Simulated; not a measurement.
# InP (F-43m): zone-centre modes under pressure, part 2 of 3

Aim: how do the optical modes of InP (F-43m) move with volume?

DFT PBE, scalar-relativistic, plane waves, PAW; PAW set soft_1.

So far. Step 3 (Bringing the structure to rest): Little changed from the start: no atom moved by 0.005 Å and no cell edge by 0.1 %.

The database entry behind the starting cell differs from later determinations by our own check (0.1 to 0.3 % short, probably kX units), so it need not match the best structure at ambient conditions.

In doubt: the program warns that the response may not be converged on this k-mesh (step 5), which bears on the force constants and all frequencies.

**4. Tight relaxation**

A first tight relaxation and response on 12×12×12 k points, not shown, drew a warning on the mesh, so the tight relaxation is repeated on 20×20×20 points.

File input.yaml:

```yaml
crystal:
  lattice:
    - [0.0, 2.9798598475, 2.9798598475]
    - [2.9798598475, 0.0, 2.9798598475]
    - [2.9798598475, 2.9798598475, 0.0]
  atoms:
    - { symbol: P, position: [0.75, 0.75, 0.75] }
    - { symbol: In, position: [0.0, 0.0, 0.0] }
kpoints:
  mp_grid: { grid: [20, 20, 20] }
hamiltonian:
  xc: pbe
  pseudopotentials: { kind: paw, paw: { folder: soft_1 } }
scf:
  occupations: { method: fixed }
output:
  forces: true
  stress: true
  eigenvalues: true
  write_density: true
  write_potential: true
  elf: true
  volumetric_format: npy
relax:
  adjacent_minimum: "off"
  f_tol: 0.001
  max_steps: 60
  cell: { stress_tol: 0.01 }
```

On the command line:

```sh
dft run input.yaml --threads 4 --pin off --max-ram 10240MiB --backend cpu --events-out ev --progress --plain --runs-dir out
```

Numbers of over 12 decimals in the logs are rounded to 6 here.

What it wrote:

```text
[...]
Crystal: 2 atoms, lattice volume = 52.920 Å³
Basis set: ecut = 420 eV, 1037 PW (Γ), exchange–correlation on 60×60×60 points (8 copies of the dense FFT grid, shifted against one another)
Bands: 13, of which v1, the nominal top of the filled ones, is band 9 counted from 1 (8 counted from 0)
Symmetry: 24 space group operations
[...]
k-points: 256 of 8000 (time reversal used)
[...]
k-point 255: bands = [... 5 lower, -2.5529, 1.0107, 3.6611, 3.7166, 10.5832, 10.6938, 11.8510, 12.6142]
--- Relaxed structure (1 steps of the walk, 1 accepted, 1 SCFs on fresh bases) ---
[...]
cell:  # Å, volume = 52.9197 Å³
    - [0.0, 2.9798598475, 2.9798598475]
    - [2.9798598475, 0.0, 2.9798598475]
    - [2.9798598475, 2.9798598475, 0.0]
  atoms:
    - { symbol: P, position: [0.75, 0.75, 0.75] }
    - { symbol: In, position: [0.0, 0.0, 0.0] }
[key lines of the parts left out:]
SCF converged after 5 iterations
Free energy (F): -6354.076963 eV
Fermi energy:    6.408156 eV
P = ⅓ Tr σ = 0.0068 GPa (0.068 kbar)
```

Run time: 6.4 s. Hardware: 4 threads of AMD EPYC 9B14 (Zen 4), shared host; peak memory 0.6 GiB; 24 s of CPU time.

Little changed from the start: no atom moved by 0.005 Å and no cell edge by 0.1 %.

This step gave:

- pressure: 0.006788 GPa
- gap on the k-mesh: 0.4409 eV
- volume per atom: 26.46 Å³

Electrostatic potential energy in the ac plane of a cell with a along [110], b along [-110] and c along [001] of the cube at fractional y = 0.000, with atoms of P and In within 0.2 Å of it. With pseudopotentials it is smooth inside the atoms' cores, unlike the true potential.

Ten even steps from '0' (-40 eV) to '9' (11 eV), each cell a mean:
```
114899998621114899998621
236899999752236899999752
678999999986678999999986
999999999999999999999999
999999999999999999999999
999999999999999999999999
999999999999999999999999
999999999999999999999999
999999999999999999999999
999986678999999986678999
999841027999999841027999
999720005899999720005899
888720005888888720005888
457863247865457863247865
125888788732125888788732
114799998621114799998621
```
Columns run along a (8.4 Å; values clipped at the 3rd and 97th percentile), rows up along c (6.0 Å), edges of the conventional cell, whose origin can differ from the input's. Atoms in or near the plane, at fractional coordinates: P at (0.75, 0.25), P at (0.25, 0.25), In at (0.50, 0.00), In at (0.00, 0.00).

Valence density in the ac plane of a cell with a along [110], b along [-110] and c along [001] of the cube at fractional y = 0.000, with atoms of P and In within 0.2 Å of it. It is the smooth field of the valence electrons, not physical close to the nuclei.

Ten steps, logarithmic in the rise over the least value, from '0' (0.01 × 1e0 e/Å³) to '9' (9.49 × 1e0 e/Å³), each cell a mean:
```
985211112379985211112379
763100001257763100001257
332100000123332100000123
111000000011111000000011
000000000000000000000000
000000000000000000000000
000000000000000000000000
000011110000000011110000
000122221000000122221000
001233432100001233432100
001344443210001344443210
112342234311112342234311
223443344322223443344322
543344444335543344444335
874333333368874333333368
986322222479986322222479
```
Columns run along a (8.4 Å), rows up along c (6.0 Å), edges of the conventional cell, whose origin can differ from the input's. Atoms in or near the plane, at fractional coordinates: P at (0.75, 0.25), P at (0.25, 0.25), In at (0.50, 0.00), In at (0.00, 0.00).

ELF in the ac plane of a cell with a along [110], b along [-110] and c along [001] of the cube at fractional y = 0.000, with atoms of P and In within 0.2 Å of it. It is the smooth field of the valence electrons, not physical close to the nuclei.

Values, 9 rows by 16 columns, each cell a mean:
```
0.08 0.22 0.22 0.19 0.18 0.21 0.24 0.12 0.08 0.22 0.22 0.19 0.18 0.21 0.24 0.12
0.22 0.21 0.13 0.04 0.03 0.10 0.19 0.22 0.22 0.21 0.13 0.04 0.03 0.10 0.19 0.22
0.12 0.09 0.04 0.02 0.01 0.03 0.07 0.12 0.12 0.09 0.04 0.02 0.01 0.03 0.07 0.12
0.02 0.02 0.04 0.08 0.10 0.05 0.02 0.02 0.02 0.02 0.04 0.08 0.10 0.05 0.02 0.02
0.01 0.07 0.28 0.50 0.53 0.36 0.12 0.02 0.01 0.07 0.28 0.50 0.53 0.36 0.12 0.02
0.06 0.30 0.64 0.71 0.69 0.69 0.43 0.10 0.06 0.30 0.64 0.71 0.69 0.69 0.43 0.10
0.20 0.54 0.77 0.26 0.11 0.69 0.67 0.26 0.20 0.54 0.77 0.26 0.11 0.69 0.67 0.26
0.21 0.35 0.78 0.70 0.59 0.83 0.49 0.23 0.21 0.35 0.78 0.70 0.59 0.83 0.49 0.23
0.04 0.19 0.39 0.65 0.67 0.51 0.23 0.07 0.04 0.19 0.39 0.65 0.67 0.51 0.23 0.07
```
Columns run along a (8.4 Å), rows up along c (6.0 Å), edges of the conventional cell, whose origin can differ from the input's. Atoms in or near the plane, at fractional coordinates: P at (0.75, 0.25), P at (0.25, 0.25), In at (0.50, 0.00), In at (0.00, 0.00).

The forces vanish by symmetry and the pressure is 0.007 GPa, within the tolerances set. The cell now holds 26.46 Å³/atom.

**5. Zone-centre response at rest**

The modes at rest are the reference of the series, and the response to a field gives the dielectric tensor and the Born charges.

input.yaml, the sections that differ from step 4:

```yaml
output:
  eigenvalues: true
phonons:
  method: dfpt
  dielectric: true
  rigid_motions: translations
# crystal, kpoints, hamiltonian, scf: as in step 4
# relax: removed
```

What it wrote:

```text
[...]
Crystal: 2 atoms, lattice volume = 52.920 Å³
Basis set: ecut = 420 eV, 1037 PW (Γ), exchange–correlation on 60×60×60 points (8 copies of the dense FFT grid, shifted against one another)
Bands: 13, of which v1, the nominal top of the filled ones, is band 9 counted from 1 (8 counted from 0)
Symmetry: 24 space group operations
k-points: 1166 of 8000 (irreducible under 4 space group operations, time reversal used)
[...]
SCF iter   1: F=—  HF=-6354.283950 eV  |F-HF|=—  |Δ(HF+E_count)|=         —  Δρ=3.29e-2  dr2=8.34e-1  ethr=3.10e-3  ⟨swp⟩=5.0  Hψ=81772  notcnv=0  defer=2212
[...]
SCF iter   8: F=-6354.076963 eV  HF=-6354.076963 eV  |F-HF|=3.09e-11  |Δ(HF+E_count)|=   1.92e-9  Δρ=3.56e-7  dr2=5.92e-11  ethr=1.00e-12  ⟨swp⟩=9.4  Hψ=123083  notcnv=0
SCF 1 converged in 8 iterations: F = -6354.076963 eV  dr2 = 5.92e-11
[...]
NSCF: frozen V_eff on 1 k-points
DFPT response loops at Γ: preconditioner auto → none (the input reference at scf.mixing.eps_inf says where Resta's filter doesn't serve); β = 0.50; Broyden in place of MSR1
── the response to a field inside a basis, on 22×22×22 k-points: an SCF that follows is theirs, and a resumed run solves both again ──
Bands: 10, of which v1, the nominal top of the filled ones, is band 9 counted from 1 (8 counted from 0)
k-points: 1012
[...]
Eigensolver: Dense (1012 Hₖ)
SCF iter   1: F=—  HF=-6354.074788 eV  |F-HF|=—  |Δ(HF+E_count)|=         —  Δρ=1.17e-4  dr2=1.18e-6  ethr=1.00e-1
[...]
SCF iter   3: F=-6354.074790 eV  HF=-6354.074790 eV  |F-HF|=2.07e-8  |Δ(HF+E_count)|=   6.34e-7  Δρ=1.14e-5  dr2=4.10e-8  ethr=1.94e-9
SCF 1 converged in 3 iterations: F = -6354.074790 eV  dr2 = 4.10e-8
[...]
WARN: field response: ε∞ stands inside a basis, on 22×22×22 points; the force constants stand on the 20×20×20 k-mesh, whose period is 10.49 times the interband length at k = (0.0000, 0.0000, 0.0000), direct gap 0.441 eV, under 14: take them and everything formed from them as unconverged, and compare with a denser kpoints.mp_grid
SCF converged after 8 iterations
Free energy (F): -6354.076963 eV
[...]
Internal energy: -6354.076963 eV  (E = F + TS)
E sigma→0 (E₀):  -6354.076963 eV
Fermi energy:    6.408151 eV
[...]
--- Band table (eV; the first three rows and the last of 1166) ---
  k-point 0: bands = [... 5 lower, -4.7771, 6.4082, 6.4082, 6.4082, 6.8490, 10.4955, 10.4955, 10.4955]
  k-point 1: bands = [... 5 lower, -4.7504, 5.9197, 6.3781, 6.3781, 7.2581, 10.4944, 10.5422, 10.5422]
  k-point 2: bands = [... 5 lower, -4.6712, 5.2211, 6.2946, 6.2946, 7.7038, 10.5389, 10.6703, 10.6703]
  k-point 1165: bands = [... 5 lower, -2.5529, 1.0107, 3.6611, 3.7166, 10.5832, 10.6937, 11.8510, 12.6141]
--- Phonons (Γ-DFPT): 2 representative perturbations + reference, on 1166 of 8000 k-points (Σ response iterations 6) ---
  k mesh reduced under 4 symmetry operations, with k and −k counted as one. Each operation leaves every solved perturbation unchanged. A smaller set is not considered because the run solves the response to a homogeneous field
  ASR residual: 9.714e-5 → 0.000e0 eV/Å²; symmetrization residual: 1.411e-6 eV/Å²
  ASR residual per site (eV/Å²): 9.71e-5 4.95e-5
  Γ frequencies (cm⁻¹): 0.00 0.00 0.00 284.13 284.13 284.13
  ε∞ (high-frequency dielectric tensor):
       11.879262     0.000000    -0.000000
        0.000000    11.879262     0.000000
       -0.000000     0.000000    11.879262
  ε⁰ (static dielectric tensor: ions relaxed, cell fixed):
       15.081916     0.000000    -0.000000
        0.000000    15.081916     0.000000
       -0.000000     0.000000    15.081916
  ε⁰ − ε∞ (ionic part):
        3.202654     0.000000    -0.000000
        0.000000     3.202654     0.000000
       -0.000000     0.000000     3.202654
  softest optical mode at Γ: 284.13 cm⁻¹; the repairs (sum rule, projections) moved no ω² at Γ by more than (0.96 cm⁻¹)²
  Born effective charges Z* (e; rows j = field, columns β = displacement):
    site 0:
        -2.60435   -0.00000    0.00000
        -0.00000   -2.60435   -0.00000
         0.00000   -0.00000   -2.60435
    site 1:
         2.60435    0.00000   -0.00000
         0.00000    2.60435    0.00000
        -0.00000    0.00000    2.60435
  Z* charge neutrality: 2.144e-4 e pre-enforcement
  solved inside a basis spanned on kpoints, on 22×22×22 k-points transformed towards the longest dipole: ε∞ is read to err by 3.6e-2, Z* by 1.4e-2 e (field_mesh: kpoints solves on kpoints); Z* is corrected for what the basis lacks
  optical modes at Γ without the LO–TO term, one row a degenerate level:
      ω (cm⁻¹)  modes    IR ((D/Å)²/amu)
        284.13      3            19.2447
  optical modes at Γ + LO–TO along q̂ = [1.0000, 0.0000, 0.0000]:
      ω (cm⁻¹)  modes    IR ((D/Å)²/amu)
        284.13      2            12.8298
        320.14      1             6.4149
  optical modes at Γ + LO–TO along q̂ = [0.0000, 1.0000, 0.0000]:
      ω (cm⁻¹)  modes    IR ((D/Å)²/amu)
        284.13      2            12.8298
        320.14      1             6.4149
  optical modes at Γ + LO–TO along q̂ = [0.0000, 0.0000, 1.0000]:
      ω (cm⁻¹)  modes    IR ((D/Å)²/amu)
        284.13      2            12.8298
        320.14      1             6.4149
```

It took 1.7 min on 4 threads; peak memory 3.1 GiB; 6.5 min of CPU time.

Reading the cycles: dr2 is the Hartree energy of the density residual (eV), the measure of convergence; HF is the Harris–Foulkes estimate of the energy, which meets the free energy F at convergence.

Numbers from this step:

- sum-rule residual before enforcement: 9.71e-5 eV/Å²
- miss of the charge sum rule: 2.14e-4 e
- estimated error of the dielectric tensor: 0.03636
- estimated error of the Born charges: 0.01377 e
- point group: -43m
- highest optical mode at the zone centre (no LO-TO term): 284.1 cm⁻¹
- lowest optical zone-centre mode: 284.1 cm⁻¹
- mean high-frequency dielectric constant: 11.88
- largest Born charge (third of the trace): -2.604 e
- mean static dielectric constant: 15.08
- top of the zone-centre spectrum with the field: 320.1 cm⁻¹

Without the LO-TO term. Patterns of degenerate modes are one choice out of their space. The modes at Γ (shares of kinetic energy by element, %):

```tsv
mode	frequency (cm⁻¹)	symmetry	P %	In %
1	0.0	acoustic	21	79
2	0.0	acoustic	21	79
3	0.0	acoustic	21	79
4	284.1	T2	79	21
5	284.1	T2	79	21
6	284.1	T2	79	21
```

Displacements in mode 6 (284.1 cm⁻¹), the largest set to 1:
```
P1   0.00  1.00  0.00
In2  0.00 -0.27  0.00
```

Optical modes at the zone centre, without and with the macroscopic field of the longitudinal modes; each column is sorted by frequency, so a row need not hold one and the same mode. Modes with and without the field, by row:

```tsv
rank among optical modes	no field (cm⁻¹)	q along (1, 0, 0) (cm⁻¹)
1	284.1	284.1
2	284.1	284.1
3	284.1	320.1
```

Born charge (rows field, columns displacement) (e), principal values of the symmetric part by kind of site:

```tsv
atom	atoms with these values	low	middle	high	mean
P1	1	-2.60	-2.60	-2.60	-2.60
In2	1	2.60	2.60	2.60	2.60
```

In full for P1:

```
-2.60  0.00  0.00
 0.00 -2.60  0.00
 0.00  0.00 -2.60
```

High-frequency dielectric tensor:

```
11.88  0.00  0.00
 0.00 11.88  0.00
 0.00  0.00 11.88
```

Static dielectric tensor (ions relaxed, fixed cell):

```
15.08  0.00  0.00
 0.00 15.08  0.00
 0.00  0.00 15.08
```

Transverse modes. Lines of the infrared spectrum (strongest = 100):

```tsv
position (cm⁻¹)	label	relative intensity
284	T2	100
```

Before it was imposed, the acoustic sum rule was missed by 9.7e-5 eV/Å² and the charge sum rule by 2.1e-4 e. Small misses are needed for a sound result but don't prove that mesh and cutoff are converged. The lowest optical mode is real, 284 cm⁻¹.

The log warns of the k mesh: “the force constants stand on the 20×20×20 k-mesh, whose period is 10.49 times the interband length at k = (0.0000, 0.0000, 0.0000), direct gap 0.441 eV, under 14: take them and everything formed from them as unconverged”. So the frequencies of this run count as unconverged too.

**6. Ground state of a member: 1.06 times the volume at rest**

The cell is set to 1.06 times the volume at rest; symmetry leaves nothing else free, so this is a single point.

input.yaml, the sections that differ from step 5:

```yaml
crystal:
  lattice:
    - [0.0, 3.0383033095, 3.0383033095]
    - [3.0383033095, 0.0, 3.0383033095]
    - [3.0383033095, 3.0383033095, 0.0]
  atoms:
    - { symbol: P, position: [0.75, 0.75, 0.75] }
    - { symbol: In, position: [0.0, 0.0, 0.0] }
scf:
  occupations: { method: gaussian, width: 0.02 }
output:
  forces: true
  stress: true
  eigenvalues: true
# kpoints, hamiltonian: as in step 5
# phonons: removed
```

What it wrote:

```text
[...]
Crystal: 2 atoms, lattice volume = 56.095 Å³
Basis set: ecut = 420 eV, 1067 PW (Γ), exchange–correlation on 60×60×60 points (8 copies of the dense FFT grid, shifted against one another)
Bands: 13, of which v1, the nominal top of the filled ones, is band 9 counted from 1 (8 counted from 0)
Symmetry: 24 space group operations
[...]
k-points: 256 of 8000 (time reversal used)
[...]
SCF iter   1: F=—  HF=-6354.232032 eV  |F-HF|=—  |Δ(HF+E_count)|=         —  Δρ=3.08e-2  dr2=7.89e-1  ethr=3.10e-3  ⟨swp⟩=6.7  Hψ=23250  notcnv=0
[...]
SCF iter   7: F=-6354.045487 eV  HF=-6354.045487 eV  |F-HF|=3.38e-9  |Δ(HF+E_count)|=   2.53e-8  Δρ=2.69e-6  dr2=3.61e-9  ethr=5.56e-10  ⟨swp⟩=7.6  Hψ=17837  notcnv=0
SCF 1 converged in 7 iterations: F = -6354.045487 eV  dr2 = 3.61e-9
[...]
SCF converged after 7 iterations
Free energy (F): -6354.045487 eV
[...]
Internal energy: -6354.045487 eV  (E = F + TS)
E sigma→0 (E₀):  -6354.045487 eV
Fermi energy:    5.794051 eV
[...]
--- Stress (GPa, compression-positive) ---
       -3.009110       0.000000      -0.000000
        0.000000      -3.009110       0.000000
       -0.000000       0.000000      -3.009110
  P = ⅓ Tr σ = -3.0091 GPa (-30.091 kbar)
--- Band table (eV; the first three rows and the last of 256) ---
  k-point 0: bands = [... 5 lower, -5.1001, 5.7303, 5.7303, 5.7303, 5.8544, 9.8025, 9.8025, 9.8025]
  k-point 1: bands = [... 5 lower, -5.0758, 5.1587, 5.7032, 5.7032, 6.3558, 9.7964, 9.8457, 9.8457]
  k-point 2: bands = [... 5 lower, -5.0039, 4.4905, 5.6276, 5.6276, 6.8013, 9.8227, 9.9644, 9.9644]
  k-point 255: bands = [... 5 lower, -3.1248, 0.5452, 3.2041, 3.2724, 9.6612, 10.0019, 11.0143, 11.9287]
```

It took 2.6 s on 4 threads; peak memory 0.56 GiB.

This step gave:

- pressure: -3.009 GPa
- volume per atom: 28.05 Å³
- gap on the k-mesh: 0.1241 eV

The forces vanish by symmetry, at a pressure of -3.01 GPa.

**7. Modes of this member: 1.06 times the volume at rest**

The zone-centre modes follow for 1.06 times the volume at rest.

Changes to input.yaml since step 6:

```diff
@@ -16,4 +16,4 @@
 output:
-  forces: true
-  stress: true
   eigenvalues: true
+phonons:
+  method: dfpt
```

What it wrote:

```text
zone centre: on kpoints.mp_grid the ground state, and the responses unless they are solved on pairs of k-points, stand on 641 of the mesh's 8000 k-points, reduced under 8 symmetry operations, with k and −k counted as one. Each operation leaves every solved displacement unchanged or reverses it
[...]
Crystal: 2 atoms, lattice volume = 56.095 Å³
Basis set: ecut = 420 eV, 1067 PW (Γ), exchange–correlation on 60×60×60 points (8 copies of the dense FFT grid, shifted against one another)
Bands: 13, of which v1, the nominal top of the filled ones, is band 9 counted from 1 (8 counted from 0)
Symmetry: 24 space group operations
k-points: 641 of 8000 (irreducible under 8 space group operations, time reversal used)
[...]
SCF iter   1: F=—  HF=-6354.232076 eV  |F-HF|=—  |Δ(HF+E_count)|=         —  Δρ=3.08e-2  dr2=7.89e-1  ethr=3.10e-3  ⟨swp⟩=6.7  Hψ=58388  notcnv=0
[...]
SCF iter   9: F=-6354.045487 eV  HF=-6354.045487 eV  |F-HF|=3.64e-12  |Δ(HF+E_count)|=  6.00e-11  Δρ=7.08e-8  dr2=3.80e-12  ethr=1.00e-12  ⟨swp⟩=8.0  Hψ=48391  notcnv=0
SCF 1 converged in 9 iterations: F = -6354.045487 eV  dr2 = 3.80e-12
[...]
SCF converged after 9 iterations
Free energy (F): -6354.045487 eV
[...]
Internal energy: -6354.045487 eV  (E = F + TS)
E sigma→0 (E₀):  -6354.045487 eV
Fermi energy:    5.794082 eV
[...]
--- Band table (eV; the first three rows and the last of 641) ---
  k-point 0: bands = [... 5 lower, -5.1000, 5.7303, 5.7303, 5.7303, 5.8544, 9.8025, 9.8025, 9.8025]
  k-point 1: bands = [... 5 lower, -5.0758, 5.1587, 5.7032, 5.7032, 6.3559, 9.7964, 9.8457, 9.8457]
  k-point 2: bands = [... 5 lower, -5.0039, 4.4906, 5.6277, 5.6277, 6.8013, 9.8227, 9.9644, 9.9644]
  k-point 640: bands = [... 5 lower, -3.1248, 0.5452, 3.2042, 3.2724, 9.6613, 10.0019, 11.0143, 11.9288]
[...]
ASR residual: 5.895e-5 → 0.000e0 eV/Å²; symmetrization residual: 1.801e-7 eV/Å²
  ASR residual per site (eV/Å²): 5.89e-5 1.21e-5
  Γ frequencies (cm⁻¹): 0.00 0.00 0.00 262.73 262.73 262.73
  non-analytic LO–TO correction: not included (Born effective charges unavailable; polar crystals: no LO–TO splitting at Γ)
```

The job ended after 23 s (4 threads; peak memory 1.6 GiB; 83 s of CPU time).

Numbers from this step:

```yaml
sum_rule_residual_before_enforcement: 5.89e-5 eV/Å²
highest_optical_mode_at_the_zone_centre_no_lo_to_term: 262.7 cm⁻¹
lowest_optical_zone_centre_mode: 262.7 cm⁻¹
```

Without the LO-TO term. Patterns of degenerate modes are one choice out of their space. Modes at Γ, with each element's share of the kinetic energy:

```tsv
mode	frequency (cm⁻¹)	symmetry	P %	In %
1	0.0	acoustic	21	79
2	0.0	acoustic	21	79
3	0.0	acoustic	21	79
4	262.7	T2	79	21
5	262.7	T2	79	21
6	262.7	T2	79	21
```

The optical mode without the LO-TO term lies at 262.7 cm⁻¹.

(Continued in part 3 of 3.)

[Logs are printed without paths, hosts, clocks, repeated set-up lines and the standing remarks that a program may print on its own settings, such as how far it seeks lower states.]

[Hosts, paths, dates, database ids (printed as entryN), source tags and the programs' standing remarks are cut or masked in the printed files.]
